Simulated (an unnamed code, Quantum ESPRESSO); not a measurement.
# 1T-SbSeI, 1 layer: simulated STM images, part 2 of 4

Aim: filled- and empty-state images of 1T-SbSeI, 1 layer in the Tersoff-Hamann picture.

Quantum ESPRESSO 7.5; plane-wave DFT, PBE, GBRV ultrasoft pseudopotentials; geometry and cross-check by the unnamed code with PAW datasets.

So far. Step 2 (Geometry from the unnamed code): The relaxation lowers the energy by 152 meV an atom.

## (3) Ground state

The faces differ, yet the run goes without a dipole correction: the window maps sit close to the surface, but its vacuum levels are no clean work functions.

Level of this step: plane-wave DFT, PBE, GBRV ultrasoft pseudopotentials (Quantum ESPRESSO 7.5).

Contents of scf.in:

```
&control
  prefix = 'scf'
  outdir = './out'
  pseudo_dir = './pseudo'
  calculation = 'scf'
  tprnfor = .true.
/
&system
  ibrav = 0
  nat = 3
  ntyp = 3
  ecutwfc = 40
  ecutrho = 200
  occupations = 'smearing'
  smearing = 'gaussian'
  degauss = 0.01
/
&electrons
  conv_thr = 1e-07
  mixing_beta = 0.4
  electron_maxstep = 120
  mixing_mode = 'local-TF'
/
ATOMIC_SPECIES
  I   126.9045  i_pbe_v1.uspp.F.UPF
  Sb  121.7600  sb_pbe_v1.4.uspp.F.UPF
  Se  78.9710  se_pbe_v1.uspp.F.UPF
CELL_PARAMETERS angstrom
  4.20074999997259 0.00000000000000 0.00000000000000
  -2.10037499998629 3.63795621492374 0.00000000000000
  0.00000000000000 0.00000000000000 18.99951535300000
ATOMIC_POSITIONS crystal
  I   0.666666666667 0.333333333333 0.404997426580
  Sb  0.000000000000 0.000000000000 0.515190703818
  Se  0.333333333333 0.666666666667 0.591654341302
K_POINTS automatic
  6 6 1 0 0 0
```

The run is started by

```console
OMP_NUM_THREADS=1 mpirun -n 2 pw.x -nk 2 -in scf.in > scf.out
```

The program printed:

```text
Program PWSCF v.7.5 starts
[citation notice left out]

     Parallel version (MPI & OpenMP), running on       2 processor cores
     Number of MPI processes:                 2
     Threads/MPI process:                     1

     MPI processes distributed on     1 nodes
[...]
Current dimensions of program PWSCF are:
     Max number of different atomic species (ntypx) = 10
     Max number of k-points (npk) =  40000
     Max angular momentum in pseudopotentials (lmaxx) =  4
     Message from routine setup:
     using ibrav=0 with symmetry is DISCOURAGED, use correct ibrav instead

     K-points division:     npool     =       2
     Subspace diagonalization in iterative solution of the eigenvalue problem:
     a serial algorithm will be used

     G-vector sticks info
     --------------------
     sticks:   dense  smooth     PW     G-vecs:    dense   smooth      PW
     Sum         859     685    199                93479    66745   10609

     Using Slab Decomposition

     bravais-lattice index     =            0
     lattice parameter (alat)  =       7.9383  a.u.
     unit-cell volume          =    1959.4015 (a.u.)^3
     number of atoms/cell      =            3
     number of atomic types    =            3
     number of electrons       =        28.00
     number of Kohn-Sham states=           18
     kinetic-energy cutoff     =      40.0000  Ry
     charge density cutoff     =     200.0000  Ry
     scf convergence threshold =      1.0E-07
     mixing beta               =       0.4000
     number of iterations used =            8  local-TF  mixing
     Exchange-correlation= SLA  PW   PBE  PBE
                           (   1   4   3   4   0   0   0)

     celldm(1)=   7.938267  celldm(2)=   0.000000  celldm(3)=   0.000000
     celldm(4)=   0.000000  celldm(5)=   0.000000  celldm(6)=   0.000000

     crystal axes: (cart. coord. in units of alat)
               a(1) = (   1.000000   0.000000   0.000000 )
               a(2) = (  -0.500000   0.866025   0.000000 )
               a(3) = (   0.000000   0.000000   4.522886 )

     reciprocal axes: (cart. coord. in units 2 pi/alat)
               b(1) = (  1.000000  0.577350 -0.000000 )
               b(2) = (  0.000000  1.154701  0.000000 )
               b(3) = (  0.000000 -0.000000  0.221098 )

     PseudoPot. # 1 for I  read from file:
     ./pseudo/i_pbe_v1.uspp.F.UPF
     Pseudo is Ultrasoft + core correction, Zval =  7.0
     Generated by new atomic code, or converted to UPF format
     Using radial grid of  893 points,  6 beta functions with:
                l(1) =   0
                l(2) =   0
                l(3) =   1
                l(4) =   1
                l(5) =   2
                l(6) =   2
     Q(r) pseudized with  8 coefficients,  rinner =    1.500   1.500   1.500
                                                       1.500   1.500

     PseudoPot. # 2 for Sb read from file:
     ./pseudo/sb_pbe_v1.4.uspp.F.UPF
     Pseudo is Ultrasoft + core correction, Zval = 15.0
     Generated by new atomic code, or converted to UPF format
     Using radial grid of  891 points,  6 beta functions with:
                l(1) =   0
                l(2) =   0
                l(3) =   1
                l(4) =   1
                l(5) =   2
                l(6) =   2
     Q(r) pseudized with  8 coefficients,  rinner =    1.350   1.350   1.350
                                                       1.350   1.350

     PseudoPot. # 3 for Se read from file:
     ./pseudo/se_pbe_v1.uspp.F.UPF
     Pseudo is Ultrasoft + core correction, Zval =  6.0
     Generated by new atomic code, or converted to UPF format
     Using radial grid of  877 points,  6 beta functions with:
                l(1) =   0
                l(2) =   0
                l(3) =   1
                l(4) =   1
                l(5) =   2
                l(6) =   2
     Q(r) pseudized with  8 coefficients,  rinner =    1.300   1.300   1.300
                                                       1.300   1.300

     atomic species   valence    mass     pseudopotential
     I                 7.00   126.90450     I ( 1.00)
     Sb               15.00   121.76000     Sb( 1.00)
     Se                6.00    78.97100     Se( 1.00)

      6 Sym. Ops. (no inversion) found

   Cartesian axes

     site n.     atom                  positions (alat units)
         1        I      tau(   1) = (   0.5000000   0.2886751   1.8317574  )
         2        Sb     tau(   2) = (   0.0000000   0.0000000   2.3301491  )
         3        Se     tau(   3) = (  -0.0000000   0.5773503   2.6759854  )

     number of k points=     7  Gaussian smearing, width (Ry)=  0.0100
                       cart. coord. in units 2pi/alat
        k(    1) = (   0.0000000   0.0000000   0.0000000), wk =   0.0555556
        k(    2) = (   0.0000000   0.1924501   0.0000000), wk =   0.3333333
        k(    3) = (   0.0000000   0.3849002   0.0000000), wk =   0.3333333
        k(    4) = (   0.0000000  -0.5773503   0.0000000), wk =   0.1666667
        k(    5) = (   0.1666667   0.2886751   0.0000000), wk =   0.3333333
        k(    6) = (   0.1666667   0.4811252   0.0000000), wk =   0.6666667
        k(    7) = (   0.3333333   0.5773503   0.0000000), wk =   0.1111111

     Dense  grid:    93479 G-vectors     FFT dimensions: (  36,  36, 162)

     Smooth grid:    66745 G-vectors     FFT dimensions: (  32,  32, 150)

     Check: negative core charge=   -0.000002

     Initial potential from superposition of free atoms

     starting charge      26.9998, renormalised to      28.0000

     negative rho (up, down):  3.236E-04 0.000E+00
     Starting wfcs are   17 randomized atomic wfcs +    1 random wfcs

     Self-consistent Calculation

     iteration #  1     ecut=    40.00 Ry     beta= 0.40
     Davidson diagonalization with overlap
     ethr =  1.00E-02,  avg # of iterations =  5.9

     negative rho (up, down):  5.616E-04 0.000E+00

     total energy              =    -294.36288732 Ry
     estimated scf accuracy    <       0.60167008 Ry

     iteration #  2     ecut=    40.00 Ry     beta= 0.40
[...]
negative rho (up, down):  6.095E-03 0.000E+00

[...]
total energy              =    -294.21866034 Ry
     estimated scf accuracy    <       0.31372158 Ry

     iteration #  3     ecut=    40.00 Ry     beta= 0.40
[...]
negative rho (up, down):  5.952E-03 0.000E+00

[...]
total energy              =    -294.27187782 Ry
     estimated scf accuracy    <       0.01617375 Ry

     iteration #  4     ecut=    40.00 Ry     beta= 0.40
[...]
negative rho (up, down):  6.719E-03 0.000E+00

[...]
total energy              =    -294.27009900 Ry
     estimated scf accuracy    <       0.00764505 Ry

     iteration #  5     ecut=    40.00 Ry     beta= 0.40
[...]
negative rho (up, down):  4.373E-03 0.000E+00

[...]
total energy              =    -294.27071631 Ry
     estimated scf accuracy    <       0.00104978 Ry

     iteration #  6     ecut=    40.00 Ry     beta= 0.40
[...]
negative rho (up, down):  1.867E-03 0.000E+00

[...]
total energy              =    -294.27072224 Ry
     estimated scf accuracy    <       0.00022015 Ry

     iteration #  7     ecut=    40.00 Ry     beta= 0.40
[...]
negative rho (up, down):  1.967E-04 0.000E+00

[...]
total energy              =    -294.27074213 Ry
     estimated scf accuracy    <       0.00006650 Ry

     iteration #  8     ecut=    40.00 Ry     beta= 0.40
[...]
negative rho (up, down):  1.098E-04 0.000E+00

[...]
total energy              =    -294.27075157 Ry
     estimated scf accuracy    <       0.00000725 Ry

     iteration #  9     ecut=    40.00 Ry     beta= 0.40
[...]
negative rho (up, down):  1.611E-04 0.000E+00

[...]
total energy              =    -294.27075462 Ry
     estimated scf accuracy    <       0.00000520 Ry

     iteration # 10     ecut=    40.00 Ry     beta= 0.40
[...]
negative rho (up, down):  2.298E-04 0.000E+00

[...]
total energy              =    -294.27075527 Ry
     estimated scf accuracy    <       0.00000095 Ry

     iteration # 11     ecut=    40.00 Ry     beta= 0.40
[...]
negative rho (up, down):  2.940E-04 0.000E+00

[...]
total energy              =    -294.27075510 Ry
     estimated scf accuracy    <       0.00000045 Ry

     iteration # 12     ecut=    40.00 Ry     beta= 0.40
[...]
negative rho (up, down):  3.136E-04 0.000E+00

[...]
End of self-consistent calculation

          k = 0.0000 0.0000 0.0000 (  8275 PWs)   bands (ev):

   -31.0193 -31.0165 -31.0165 -31.0125 -31.0125 -15.0932 -14.0217  -9.4643
    -3.8623  -3.5329  -3.5329  -2.7050  -2.7050  -2.5059  -0.6888   0.1448
     0.1448   3.0414

          k = 0.0000 0.1925 0.0000 (  8326 PWs)   bands (ev):

   -31.0187 -31.0164 -31.0154 -31.0134 -31.0123 -14.8982 -13.9280  -9.6670
    -4.8146  -3.9631  -3.8229  -3.3748  -2.7241  -1.9719  -0.3362   0.5306
     0.6429   3.4100

          k = 0.0000 0.3849 0.0000 (  8368 PWs)   bands (ev):

   -31.0187 -31.0158 -31.0146 -31.0143 -31.0108 -14.4024 -13.7484 -10.2650
    -5.7883  -4.6170  -4.5383  -3.3404  -2.9074  -2.5682   0.0398   1.0641
     1.3809   3.2809

          k = 0.0000-0.5774 0.0000 (  8374 PWs)   bands (ev):

   -31.0189 -31.0165 -31.0142 -31.0139 -31.0095 -14.0252 -13.7108 -10.6779
    -6.1638  -4.7632  -4.7578  -3.4370  -3.0113  -2.8526   0.0619   1.2240
     1.4662   3.0127

          k = 0.1667 0.2887 0.0000 (  8366 PWs)   bands (ev):

   -31.0177 -31.0164 -31.0147 -31.0143 -31.0115 -14.5489 -13.7868 -10.0786
    -5.3389  -5.1095  -4.0071  -3.5136  -3.0717  -2.0121   0.1953   0.9229
     1.0961   3.7289

          k = 0.1667 0.4811 0.0000 (  8377 PWs)   bands (ev):

   -31.0175 -31.0161 -31.0148 -31.0142 -31.0105 -14.0662 -13.6707 -10.6427
    -5.9499  -5.3750  -4.6650  -3.5744  -3.2141  -2.3481   0.6335   1.0603
     1.4619   3.7193

[...]
the Fermi energy is    -1.3474 ev

!    total energy              =    -294.27075513 Ry
     estimated scf accuracy    <       0.00000005 Ry
     smearing contrib. (-TS)   =      -0.00000000 Ry
     internal energy E=F+TS    =    -294.27075513 Ry

     The total energy is F=E-TS. E is the sum of the following terms:
     one-electron contribution =    -711.54981683 Ry
     hartree contribution      =     360.92774941 Ry
     xc contribution           =    -122.02965544 Ry
     ewald contribution        =     178.38096773 Ry

     convergence has been achieved in  12 iterations

     negative rho (up, down):  3.136E-04 0.000E+00

     Forces acting on atoms (cartesian axes, Ry/au):

     atom    1 type  1   force =     0.00000000   -0.00000000   -0.00068705
     atom    2 type  2   force =     0.00000000    0.00000000    0.00000461
     atom    3 type  3   force =     0.00000000   -0.00000000    0.00068245

     Total force =     0.000968     Total SCF correction =     0.000364
     SCF correction compared to forces is large: reduce conv_thr to get better values

[...]
=------------------------------------------------------------------------------=
   JOB DONE.
=------------------------------------------------------------------------------=
```

Read from the output:

| Item | Value |
| --- | --- |
| free energy | -4003.7576 eV |
| Fermi energy | -1.347 eV |

## (4) Electrostatic potential

The electrostatic potential (plot_num = 11) is written and averaged over planes.

Contents of pot.in:

```
&inputpp
  prefix = 'scf'
  outdir = './out'
  filplot = 'pot.dat'
  plot_num = 11
/
```

The run is started by

```console
OMP_NUM_THREADS=1 mpirun -n 2 pp.x -in pot.in > pot.out
```

The program printed:

```text
[banner, memory and clock lines left out]
Program POST-PROC v.7.5 starts

          URL

     ./out/scf.save/

     IMPORTANT: XC functional enforced from input :
     Exchange-correlation= PBE
                           (   1   4   3   4   0   0   0)
     Any further DFT definition will be discarded
     Please, verify this is what you really want

     Check: negative core charge=   -0.000002

     negative rho (up, down):  3.136E-04 0.000E+00

     Calling punch_plot, plot_num =  11
     Writing data to file  pot.dat
     Message from routine chdens:
     namelist plot not found or invalid, exiting
```

Numbers from this step:

* slope of the potential above: -0.002574 eV/Å
* upper vacuum line continued to the top atoms, over the Fermi level: 5.171 eV
* slope of the potential below: -0.002649 eV/Å
* lower vacuum line continued to the bottom atoms, over the Fermi level: 5.130 eV

Electrostatic potential energy of an electron; zero at the Fermi level, which the smearing puts inside the gap. Potential energy, planar mean against z:

z (Å), potential energy, planar mean (eV) and a bar from the least value:
```
      0.0        5.2 ##############################
      0.5        5.1 ##############################
      1.0        5.1 ##############################
      1.5        5.1 ##############################
      2.0        5.1 ##############################
      2.5        5.1 ##############################
      3.0        5.1 ##############################
      3.5        5.1 ##############################
      4.0        5.1 ##############################
      4.5        5.1 ##############################
      5.0        5.1 ##############################
      5.5        5.1 ##############################
      6.0        4.8 #############################
      6.5        3.6 ###########################
      7.0       -1.8 ################
      7.5      -10.1 
      8.0       -9.1 ##
      8.5       -1.7 ################
      9.0       -2.0 ################
      9.5       -8.2 ####
     10.0       -9.3 ##
     10.5       -5.6 #########
     11.0       -8.4 ###
     11.5       -6.7 #######
     12.0        1.4 #######################
     12.5        4.3 ############################
     13.0        5.0 ##############################
     13.5        5.1 ##############################
     14.0        5.2 ##############################
     14.5        5.2 ##############################
     15.0        5.2 ##############################
     15.5        5.2 ##############################
     16.0        5.2 ##############################
     16.5        5.2 ##############################
     17.0        5.2 ##############################
     17.5        5.2 ##############################
     18.0        5.2 ##############################
     18.5        5.2 ##############################
```

A straight line through the vacuum has a slope of 3 meV/Å; the tail of the density may enter that fit.

## (5) Non-self-consistent run on a denser mesh

An energy window needs more k-points and empty bands than the ground state, and tightly converged tails in the vacuum.

nscf.in is the input of step 3 with these lines changed:

```diff
@@ -1,7 +1,6 @@
 &control
-  prefix = 'scf'
+  prefix = 'nscf'
   outdir = './out'
   pseudo_dir = './pseudo'
-  calculation = 'scf'
-  tprnfor = .true.
+  calculation = 'nscf'
 /
@@ -16,5 +15,6 @@
   degauss = 0.01
+  nbnd = 21
 /
 &electrons
-  conv_thr = 1e-07
+  conv_thr = 1e-09
   mixing_beta = 0.4
@@ -22,2 +22,3 @@
   mixing_mode = 'local-TF'
+  diago_full_acc = .true.
 /
@@ -36,2 +37,2 @@
 K_POINTS automatic
-  6 6 1 0 0 0
+  18 18 1 0 0 0
```

The run is started by

```console
cp -r out/scf.save out/nscf.save
cp out/scf.xml out/nscf.xml
OMP_NUM_THREADS=1 mpirun -n 2 pw.x -nk 1 -in nscf.in > nscf.out
```

The program printed:

```text
[banner, memory and clock lines left out]
Program PWSCF v.7.5 starts
[citation notice left out]

[...]
Message from routine setup:
[...]
bravais-lattice index     =            0
     lattice parameter (alat)  =       7.9383  a.u.
     unit-cell volume          =    1959.4015 (a.u.)^3
     number of atoms/cell      =            3
     number of atomic types    =            3
     number of electrons       =        28.00
     number of Kohn-Sham states=           21
     kinetic-energy cutoff     =      40.0000  Ry
     charge density cutoff     =     200.0000  Ry
     Exchange-correlation= SLA  PW   PBE  PBE
                           (   1   4   3   4   0   0   0)

[...]
PseudoPot. # 1 for I  read from file:
     ./pseudo/i_pbe_v1.uspp.F.UPF
     Pseudo is Ultrasoft + core correction, Zval =  7.0
     Generated by new atomic code, or converted to UPF format
     Using radial grid of  893 points,  6 beta functions with:
                l(1) =   0
                l(2) =   0
                l(3) =   1
                l(4) =   1
                l(5) =   2
                l(6) =   2
     Q(r) pseudized with  8 coefficients,  rinner =    1.500   1.500   1.500
                                                       1.500   1.500

     PseudoPot. # 2 for Sb read from file:
     ./pseudo/sb_pbe_v1.4.uspp.F.UPF
     Pseudo is Ultrasoft + core correction, Zval = 15.0
     Generated by new atomic code, or converted to UPF format
     Using radial grid of  891 points,  6 beta functions with:
                l(1) =   0
                l(2) =   0
                l(3) =   1
                l(4) =   1
                l(5) =   2
                l(6) =   2
     Q(r) pseudized with  8 coefficients,  rinner =    1.350   1.350   1.350
                                                       1.350   1.350

     PseudoPot. # 3 for Se read from file:
     ./pseudo/se_pbe_v1.uspp.F.UPF
     Pseudo is Ultrasoft + core correction, Zval =  6.0
     Generated by new atomic code, or converted to UPF format
     Using radial grid of  877 points,  6 beta functions with:
                l(1) =   0
                l(2) =   0
                l(3) =   1
                l(4) =   1
                l(5) =   2
                l(6) =   2
     Q(r) pseudized with  8 coefficients,  rinner =    1.300   1.300   1.300
                                                       1.300   1.300

     atomic species   valence    mass     pseudopotential
     I                 7.00   126.90450     I ( 1.00)
     Sb               15.00   121.76000     Sb( 1.00)
     Se                6.00    78.97100     Se( 1.00)

      6 Sym. Ops. (no inversion) found

[...]
number of k points=    37  Gaussian smearing, width (Ry)=  0.0100
[...]
Dense  grid:    93479 G-vectors     FFT dimensions: (  36,  36, 162)

     Smooth grid:    66745 G-vectors     FFT dimensions: (  32,  32, 150)

     Check: negative core charge=   -0.000002

     The potential is recalculated from file :
     ./out/nscf.save/charge-density

     negative rho (up, down):  3.136E-04 0.000E+00
     Starting wfcs are   17 randomized atomic wfcs +    4 random wfcs

     Band Structure Calculation
     Davidson diagonalization with overlap

     ethr =  3.57E-12,  avg # of iterations = 78.3

     End of band structure calculation

          k = 0.0000 0.0000 0.0000 (  8275 PWs)   bands (ev):

   -31.0167 -31.0141 -31.0141 -31.0100 -31.0100 -15.0916 -14.0190  -9.4626
    -3.8600  -3.5316  -3.5316  -2.7021  -2.7021  -2.5049  -0.6868   0.1465
     0.1465   3.0425   3.3722   3.9253   4.5498

          k = 0.0000 0.0642 0.0000 (  8273 PWs)   bands (ev):

   -31.0166 -31.0141 -31.0139 -31.0101 -31.0100 -15.0694 -14.0078  -9.4839
    -4.0158  -3.5948  -3.5812  -2.8542  -2.6962  -2.3384  -0.5719   0.1522
     0.1975   3.0926   3.3903   3.9805   4.5535

[...]
the Fermi energy is    -1.2257 ev
     (compare with:    -1.3474 eV, computed in scf)

[...]
```

Numbers from this step:

| Item | Value |
| --- | --- |
| Fermi energy | -1.226 eV |

(Continued in part 3 of 4.)

[Logs are printed without paths, hosts, clocks, repeated set-up lines and the standing remarks that a program may print on its own settings, such as how far it seeks lower states.]

[Hosts, paths, dates, database ids (printed as entryN), source tags and the programs' standing remarks are cut or masked in the printed files.]

[Maps of the electrostatic potential energy from the unnamed code leave out the sawtooth potential of an applied field or a dipole correction, so their vacuum need not be flat; planar profiles and work functions include it.]
